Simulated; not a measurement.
# Quasiparticle gap of TeWSe (2H monolayer (Janus)), part 2 of 2

Aim: the quasiparticle gap of TeWSe (2H monolayer (Janus)), starting from HSE06.

HSE06, then G0W0 on it, plane waves, PAW. Known limits of the many-body steps: finite bands, screening cutoff and k mesh; no spin-orbit coupling in G0W0.

So far. Step 2 (HSE06 levels on the mesh and at listed points): Over mesh and listed points the gap is 1.959 eV, from k = (0.333, 0.333, 0.000) to k = (0.200, 0.200, 0.000). The least direct gap found is 1.964 eV, at k = (0.333, 0.333, 0.000). On the 6×6×1 mesh alone the same run gives 1.964 eV, so that mesh misses an edge of HSE06: 1.964 − 1.959 = +0.005 eV. The program's warnings for this run: xc potential rough in thin density.

In doubt: masses and optical values from hybrid runs of this build are listed as unsure (step 3), which bears on the screening that GW takes from such a start.

## 3. One-shot GW

G0W0 replaces the xc potential by a self-energy built once from the orbitals of the start. Levels are corrected in the window of bands that the input names, at points of the mesh.

This step: G0W0 on HSE06, plane waves, PAW; PAW set soft_1.

The input, input.yaml:

```yaml
crystal:
  lattice:
    - [3.3814410947, 0.0, 0.0]
    - [-1.6907205473, 2.9284138894, 0.0]
    - [0.0, 0.0, 30.2]
  atoms:
    - { symbol: W, position: [0.3333333333, 0.6666666667, 0.5041438532] }
    - { symbol: Se, position: [0.6666666667, 0.3333333333, 0.5577226774] }
    - { symbol: Te, position: [0.6666666667, 0.3333333333, 0.4422773226] }
  periodic: [true, true, false]
kpoints:
  mp_grid: { grid: [6, 6, 1] }
hamiltonian:
  xc: hse06
  pseudopotentials: { kind: paw, paw: { folder: soft_1 } }
scf:
  occupations: { method: fixed }
gw:
  n_empty_bands: 269
  ecut_chi: 54.0
  qp_bands: [v2, c2]
  qp_kpoints: band_edges
  screening: { model: contour_deformation }
```

On the command line:

```
$ dft run input.yaml --threads 4 --pin off --max-ram 17510MiB --backend cpu --events-out ev --progress --plain --runs-dir out
```

Numbers of over 12 decimals in the logs are rounded to 6 here.

Log:

```text
[...]
Crystal: 3 atoms, lattice volume = 299.048 Å³
Basis set: ecut = 420 eV, 5885 PW (Γ)
Bands: 28, of which v1, the nominal top of the filled ones, is band 23 counted from 1 (22 counted from 0)
Symmetry: 6 space group operations
[...]
k-points: 7 of 36 (time reversal used)
[...]
SCF iter   8: F=-22835.873933 eV  HF=-22835.873964 eV  |F-HF|=3.04e-5  |Δ(HF+E_count)|=   3.94e-4  Δρ=1.26e-4  dr2=5.16e-5  ethr=1.16e-7  ⟨swp⟩=4.3  Hψ=1077  notcnv=0
SCF 1 stopped early in 8 iterations: F = -22835.873933 eV  dr2 = 5.16e-5
[...]
Frozen-core exchange: fock
SCF iter   1: F=—  HF=-22842.740158 eV  |F-HF|=—  |Δ(HF+E_count)|=         —  Δρ=3.22e-3  dr2=6.56e-2  ethr=1.12e-6  ⟨swp⟩=11.7  Hψ=1068  notcnv=0
[...]
SCF iter   6: F=-22842.731208 eV  HF=-22842.731211 eV  |F-HF|=3.09e-6  |Δ(HF+E_count)|=   2.15e-5  Δρ=2.27e-5  dr2=6.50e-6  ethr=1.21e-7  ⟨swp⟩=3.7  Hψ=528  notcnv=0
SCF 2 stopped early in 6 iterations: F = -22842.731208 eV  dr2 = 6.50e-6
hybrid outer 1: dexx = +8.952e-3 eV, tail = 8.39e-5 eV
[...]
Frozen-core exchange: fock
SCF iter   1: F=—  HF=-22842.731390 eV  |F-HF|=—  |Δ(HF+E_count)|=         —  Δρ=2.73e-5  dr2=1.73e-6  ethr=9.12e-7  ⟨swp⟩=3.6  Hψ=452  notcnv=0
[...]
SCF iter   3: F=-22842.731391 eV  HF=-22842.731391 eV  |F-HF|=2.01e-8  |Δ(HF+E_count)|=   1.42e-7  Δρ=3.99e-6  dr2=9.03e-8  ethr=6.29e-11  ⟨swp⟩=3.0  Hψ=979  notcnv=0  defer=1
SCF 3 converged in 3 iterations: F = -22842.731391 eV  dr2 = 9.03e-8
[...]
NSCF: frozen V_eff on 7 k-points
Exchange-term sweep: 0 of 7 (spin, k) points
Exchange-term sweep: 1 of 7 (spin, k) points
Exchange-term sweep: 2 of 7 (spin, k) points
Exchange-term sweep: 3 of 7 (spin, k) points
Exchange-term sweep: 4 of 7 (spin, k) points
Exchange-term sweep: 5 of 7 (spin, k) points
Exchange-term sweep: 6 of 7 (spin, k) points
Exchange-term sweep: 7 of 7 (spin, k) points
G₀W₀ screening: q 1/7
[... further progress lines ...]
[...]
Free energy (F): -22842.731391 eV
Frozen-core exchange: fock
[...]
Internal energy: -22842.731391 eV  (E = F + TS)
E sigma→0 (E₀):  -22842.731391 eV
Fermi energy:    -5.264149 eV
[...]
--- Band table (eV; the first three rows and the last of 7) ---
  k-point 0: bands = [... 19 lower, -7.8188, -6.1988, -6.1988, -5.5901, -1.6492, -1.6492]
  k-point 1: bands = [... 19 lower, -7.6335, -6.7442, -6.5882, -5.7828, -2.5423, -2.0185]
  k-point 2: bands = [... 19 lower, -8.0847, -7.4612, -6.5414, -6.2254, -2.9126, -2.4484]
  k-point 6: bands = [... 19 lower, -9.1922, -9.0314, -7.6902, -5.2641, -3.2998, -2.2554]
  the weakly bound empty levels are not read free of the cell's end (exact_exchange)
  guard bands above this table: 3 of the run's 28 bands. The solve was not asked for them (output.publish_guard_bands: true or output.eigenvalues: true publishes all)
--- G₀W₀: contour deformation, 6 samples at zero and on the imaginary axis and 2 off it, 36 q-points, 269 empty bands' worth ---
  eigenvalues of the whole cell's RPA ε∞ on this k-mesh (on a slab, of 1 + 4πα/V) = 1.1845, 3.7992, 3.7992; static W/v taken at q = 0 is 0.466970
  gw.qp_kpoints: band_edges: 7 of 7 stored k-points solved, in 1 pass; an edge of the gap read off the rows below is read off those points alone
    ik  band        ε_KS         Σx   Σc(E_QP)       V_xc       Z   E_QP_lin       E_QP  E_QP is
     0    22     -6.1988   -19.6468     1.1391   -18.7890  0.7578    -5.9189    -5.9174  root
     0    23     -5.5901   -17.6580     0.9316   -16.8466  0.7563    -5.4702    -5.4699  root
     0    24     -1.6492   -13.5798    -3.4380   -17.5613  0.7532    -1.0973    -1.1057  root
     0    25     -1.6492   -13.5798    -3.4380   -17.5613  0.7532    -1.0973    -1.1057  root
     1    22     -6.5882   -19.2061     1.3174   -18.1598  0.7521    -6.3186    -6.3171  root
     1    23     -5.7828   -18.2279     1.0954   -17.3067  0.7536    -5.6091    -5.6085  root
     1    24     -2.5423   -12.0618    -3.2367   -15.7564  0.7653    -2.0791    -2.0844  root
     1    25     -2.0185   -12.9511    -3.5099   -16.9801  0.7657    -1.4926    -1.4995  root
     2    22     -6.5414   -17.9492     1.3240   -16.8163  0.7443    -6.3512    -6.3503  root
     2    23     -6.2254   -18.2788     1.3793   -17.1076  0.7621    -6.0182    -6.0173  root
     2    24     -2.9126   -12.8293    -3.3824   -16.6781  0.7590    -2.4411    -2.4464  root
     2    25     -2.4484   -14.6995    -3.5256   -18.7580  0.7478    -1.9079    -1.9155  root
     3    22     -6.3862   -17.2739     1.3391   -16.0616  0.7543    -6.2597    -6.2594  root
     3    23     -5.9250   -17.4990     1.3850   -16.2785  0.7716    -5.7610    -5.7605  root
     3    24     -2.4213   -16.0141    -3.8737   -20.4290  0.7372    -1.8719    -1.8801  root
     3    25     -2.3107   -12.8917    -3.7048   -17.0240  0.7486    -1.8780    -1.8833  root
     4    22     -6.8223   -17.4927     1.6841   -15.9256  0.7629    -6.7056    -6.7053  root
     4    23     -5.8776   -18.7293     1.1532   -17.7938  0.7529    -5.6608    -5.6599  root
     4    24     -3.2738   -12.6332    -3.0915   -16.2106  0.7661    -2.7828    -2.7880  root
     4    25     -2.3509   -13.8807    -3.6505   -18.0183  0.7485    -1.8571    -1.8638  root
     5    22     -7.4126   -17.9548     2.0057   -16.0862  0.7507    -7.2761    -7.2756  root
     5    23     -5.7025   -17.8068     0.8743   -17.0938  0.7565    -5.5417    -5.5412  root
     5    24     -2.8474   -13.7188    -3.3447   -17.5542  0.7550    -2.3509    -2.3567  root
     5    25     -2.1364   -15.2560    -3.9800   -19.7431  0.7361    -1.6214    -1.6295  root
     6    22     -7.6902   -18.6282     2.1048   -16.7062  0.7408    -7.5083    -7.5074  root
     6    23     -5.2641   -17.7123     0.4688   -17.3775  0.7569    -5.1304    -5.1301  root
     6    24     -3.2998   -15.0336    -3.3131   -18.9143  0.7517    -2.7251    -2.7322  root
     6    25     -2.2554   -12.4292    -3.4724   -16.3675  0.7629    -1.7841    -1.7895  root
```

Elapsed: 5.5 min, on 4 threads of Arm Neoverse V1, shared host; peak memory 6.4 GiB; 21 min of CPU time.

Numbers from this step:

```yaml
bands_summed: 292
plane_waves_in_the_screening_matrix: 241
q_points_in_the_mesh: 36
g0w0_gap_over_the_corrected_points: 2.342 eV
k_of_the_valence_top: 0.3333, 0.3333, 0
k_of_the_conduction_bottom: 0.1667, 0.1667, 0
starting_gap_on_the_mesh: 1.964 eV
z_at_the_valence_top: 0.7569
z_at_the_conduction_bottom: 0.7661
least_direct_g0w0_gap_over_the_corrected_points: 2.398 eV
```

Over all 7 irreducible mesh points the G0W0 gap is 2.342 eV, from k = (0.333, 0.333, 0.000) to k = (0.167, 0.167, 0.000). The HSE06 gap of this run on the mesh is 1.964 eV. Other states bound it: the two that bound the G0W0 gap lie 1.990 eV apart in HSE06, so state for state the correction is 2.342 − 1.990 = +0.352 eV, while gap against gap it is 2.342 − 1.964 = +0.378 eV.

Labels follow the order of the start: v1 is the top filled band, c1 the lowest empty one; levels that stay degenerate share a row, the window can cut a multiplet, doubted levels are not marked in this list, bands outside the window were not corrected, and the list may be a part of the corrected levels. Levels before and after the correction, in eV, zero at the valence-band top of each column:

```csv
,conduction bottom,valence top
HSE06,1.96,0.00
G0W0,2.34,0.00
```

```csv
,level,occupation,energy (eV)
HSE06,(0.167 0.167 0) v2,2,-1.558
HSE06,(0.167 0.167 0) v1,2,-0.613
HSE06,(0.167 0.167 0) c1,0,1.990
HSE06,(0.167 0.167 0) c2,0,2.913
HSE06,(0.333 0.333 0) v2,2,-2.426
HSE06,(0.333 0.333 0) v1,2,0.000
HSE06,(0.333 0.333 0) c1,0,1.964
HSE06,(0.333 0.333 0) c2,0,3.009
G0W0,(0.167 0.167 0) v2,2,-1.575
G0W0,(0.167 0.167 0) v1,2,-0.530
G0W0,(0.167 0.167 0) c1,0,2.342
G0W0,(0.167 0.167 0) c2,0,3.266
G0W0,(0.333 0.333 0) v2,2,-2.377
G0W0,(0.333 0.333 0) v1,2,0.000
G0W0,(0.333 0.333 0) c1,0,2.398
G0W0,(0.333 0.333 0) c2,0,3.341
```

The parts of the quasiparticle energy for the two states that bound the G0W0 gap, in eV on the run's own scale (QP = start + Σx + Σc − Vxc, with Σc at the quasiparticle energy):

```csv
edge,k,band,start,Σx,Σc,Vxc,Z,QP
valence top,"(0.333, 0.333, 0.000)",23,−5.264,−17.712,0.469,−17.378,0.757,−5.130
conduction bottom,"(0.167, 0.167, 0.000)",24,−3.274,−12.633,−3.091,−16.211,0.766,−2.788
```

For a hybrid start, Vxc holds its share of exact exchange.

## 4. The runs together

Each gap is the least one over the points named; times are wall times on shared hosts, not benchmarks. A G0W0 time includes the run's own self-consistent start. Runs with listed points see these and the mesh alone, so an edge that moves elsewhere is missed.

```csv
level,mesh,"files, cutoff","bands summed, screening",points,gap (eV),valence top,conduction bottom,least direct gap (eV),time
HSE06,6×6×1,"soft_1 PAW, 420 eV",-,mesh and listed points,1.959,"(0.333, 0.333, 0.000)","(0.200, 0.200, 0.000)",1.964,80 s
G0W0@HSE06,6×6×1,"soft_1 PAW, 420 eV","292, 54 eV",all 7 irreducible mesh points,2.342,"(0.333, 0.333, 0.000)","(0.167, 0.167, 0.000)",2.398,5.5 min
```

## 5. What came out

```
HSE06 gap over mesh and listed points             : 1.959 eV, from k = (0.333, 0.333, 0.000) to k = (0.200, 0.200, 0.000)
G0W0@HSE06 gap over all 7 irreducible mesh points : 2.342 eV, from k = (0.333, 0.333, 0.000) to k = (0.167, 0.167, 0.000)
GW settings                                       : 6×6×1 mesh, 269 empty bands, screening to 54 eV, PAW set soft_1 files
known limits                                      : finite bands, screening cutoff and k mesh; no spin-orbit coupling in G0W0
```

What this shows: Over all 7 irreducible mesh points the G0W0 gap is 2.342 eV, from k = (0.333, 0.333, 0.000) to k = (0.167, 0.167, 0.000). The HSE06 gap of this run on the mesh is 1.964 eV. Other states bound it: the two that bound the G0W0 gap lie 1.990 eV apart in HSE06, so state for state the correction is 2.342 − 1.990 = +0.352 eV, while gap against gap it is 2.342 − 1.964 = +0.378 eV. The valence state moves by −5.130 − (−5.264) = +0.134 eV and the conduction state by −2.788 − (−3.274) = +0.486 eV, on the run's own scale; how far single levels stand from their limit in bands is not shown. Over mesh and listed points, HSE06 puts the conduction bottom at k = (0.200, 0.200, 0.000), where no G0W0 correction was computed. The G0W0 gap over the whole zone is therefore not known from this run; at its settings it can only be equal to or under the 2.342 eV found, and no correction is carried over from another point. For the start itself the gap is 1.959 eV over mesh and listed points and 1.964 eV on the mesh of the G0W0 run. No second run with other bands and screening cutoff is shown, so the distance to the basis limit is not known. On another start, G0W0@PBEsol runs of this series (6×6×1 mesh, soft_1 PAW; not shown as steps) give 2.021 eV with 118 bands and 27 eV, 2.075 eV with 292 bands and 54 eV and 2.087 eV with 602 bands and 90 eV. G0W0 on other starts in this series, not shown as steps and not all at these settings: 2.075 eV on PBEsol (6×6×1, soft_1 PAW, 292 bands, 54 eV). Two runs of this series at another level, not shown as steps, test spin-orbit coupling. PBEsol+SOC against PBEsol: 1.163 − 1.496 = −0.333 eV. The runs also differ in mesh (6×6×1 and 9×9×1), so how much of this comes from spin-orbit coupling alone is not known. What spin-orbit coupling does to the G0W0 levels was not computed, so no sum with the G0W0 gap is formed. The G0W0 runs are scalar-relativistic. No pair of G0W0 runs that differ in the mesh alone is shown (6×6×1 is a supercell whose nearest images lie 20 Å apart), so the error from the mesh is not known here. G0W0 is shown with one set of atomic data (soft_1 PAW), so the error from the files is not known here.

[Paths, hosts, dates, memory and timing lines, banners, echoed tables and standing remarks are left out of the program output.]

[Logs are printed without paths, hosts, clocks, repeated set-up lines and the standing remarks that a program may print on its own settings, such as how far it seeks lower states.]

[Runs of the session that timed out or met a known fault of the program may be left out.]

[Cells called generated may have been cut or substituted from an entry of the Crystallography Open Database or the Materials Project.]

[Hosts, paths, dates, database ids (printed as entryN), source tags and the programs' standing remarks are cut or masked in the printed files.]
